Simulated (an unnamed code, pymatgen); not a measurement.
# Powder indexing, worked

A single-phase powder gives the lines below with neutrons of λ = 1.225 Å. It contains Rb and Na. Its calculated density is 1.50 g/cm³.

The pattern is calculated, not measured: kinematic powder neutron diffraction, constant wavelength, bound coherent scattering lengths of natural elements, Lorentz factor 1/(sin² θ cos θ), nuclear scattering alone (pymatgen; isotropic B of 0.67 Å² (Rb) and 0.9 Å² (Na)). Listed are lines of intensity 2 or more between 2° and 35°.

| 2θ (°) | d (Å) | I |
| --- | --- | --- |
| 14.656 | 4.8022 | 21.2 |
| 15.308 | 4.5986 | 13.2 |
| 15.329 | 4.5924 | 12.9 |
| 18.496 | 3.8113 | 100.0 |
| 18.548 | 3.8007 | 99.8 |
| 21.066 | 3.3506 | 43.6 |
| 21.115 | 3.3429 | 43.4 |
| 22.060 | 3.2015 | 23.6 |
| 23.665 | 2.9871 | 6.4 |
| 23.734 | 2.9786 | 6.2 |
| 25.749 | 2.7489 | 7.0 |
| 25.759 | 2.7478 | 13.8 |
| 25.850 | 2.7383 | 6.8 |
| 29.558 | 2.4011 | 7.8 |
| 29.865 | 2.3770 | 15.0 |
| 29.943 | 2.3710 | 14.9 |
| 30.000 | 2.3665 | 42.9 |
| 30.658 | 2.3169 | 12.1 |
| 30.688 | 2.3147 | 24.3 |
| 30.787 | 2.3074 | 12.2 |
| 33.502 | 2.1252 | 8.3 |
| 33.581 | 2.1203 | 8.1 |
| 33.814 | 2.1061 | 2.8 |
| 33.824 | 2.1055 | 2.7 |
| 33.867 | 2.1029 | 2.8 |
| 33.897 | 2.1011 | 2.6 |

Q: What are the crystal system, the lattice parameters and the possible space groups?

The lines index on monoclinic axes, where 1/d² = h²a*² + k²b*² + l²c*² + 2hl a*c* cos β*. Least squares over the listed lines gives a*² = 0.025018, b*² = 0.022269, c*² = 0.010841 and 2a*c* cos β* = 0.010713 Å⁻².

| 2θ (°) | 1/d² obs | hkl | 1/d² calc |
| --- | --- | --- | --- |
| 14.656 | 0.04337 | 002 | 0.04336 |
| 15.308 | 0.04729 | 110 | 0.04729 |
| 15.329 | 0.04742 | 1 1 -1 | 0.04741 |
| 18.496 | 0.06884 | 111 | 0.06884 |
| 18.548 | 0.06923 | 1 1 -2 | 0.06922 |
| 21.066 | 0.08907 | 020 | 0.08908 |
| 21.115 | 0.08948 | 2 0 -1 | 0.08949 |
| 22.060 | 0.09757 | 003 | 0.09757 |
| 23.665 | 0.11208 | 112 | 0.11208 |
| 23.734 | 0.11272 | 1 1 -3 | 0.11272 |
| 25.749 | 0.13234 | 201 | 0.13234 |
| 25.759 | 0.13244 | 022 | 0.13244 |
| 25.850 | 0.13336 | 2 0 -3 | 0.13336 |
| 29.558 | 0.17345 | 004 | 0.17346 |

(The table shows the first 14 lines; the rest index alike.) Cell: a = 6.6859 Å, b = 6.7011 Å, c = 10.1565 Å, β = 108.98°; volume 430.3 Å³. Other choices of a and c in the same plane describe the same lattice.

All indices obey h+k=2n, so the lattice is C-centred (C). The space group sets no further condition on zones or rows. Absences alone leave C2, Cm and C2/m; intensities must choose among them.

The cell's mass is ρV/1.6605 = 388 u, which 2 × Rb2Na (193.93 u each) matches.

The pattern was computed from this structure, Rb₂Na, C2/m (no. 12):

```
site  atom       x  y       z
  4i    Rb  0.6455  0  0.2920
  2a    Na       0  0       0
```

The structure is made up (other elements in a known structure type) and was relaxed with DFT (PBE) in that symmetry; it need not be stable.

Wall times of the underlying runs (Rb2Na), all on 4 threads of Arm Neoverse V2, shared host:

| program | run | level | atoms | k-mesh | cutoff | wall time |
| --- | --- | --- | --- | --- | --- | --- |
| pymatgen | neutron powder pattern | – | – | – | – | 1.1 s |
| unnamed code | cell relaxation | PBE | 3 | 7×7×3 | 420 eV | 41 s |

[Logs are printed without paths, hosts, clocks, repeated set-up lines and the standing remarks that a program may print on its own settings, such as how far it seeks lower states.]

[A formula made up here can match a known compound.]
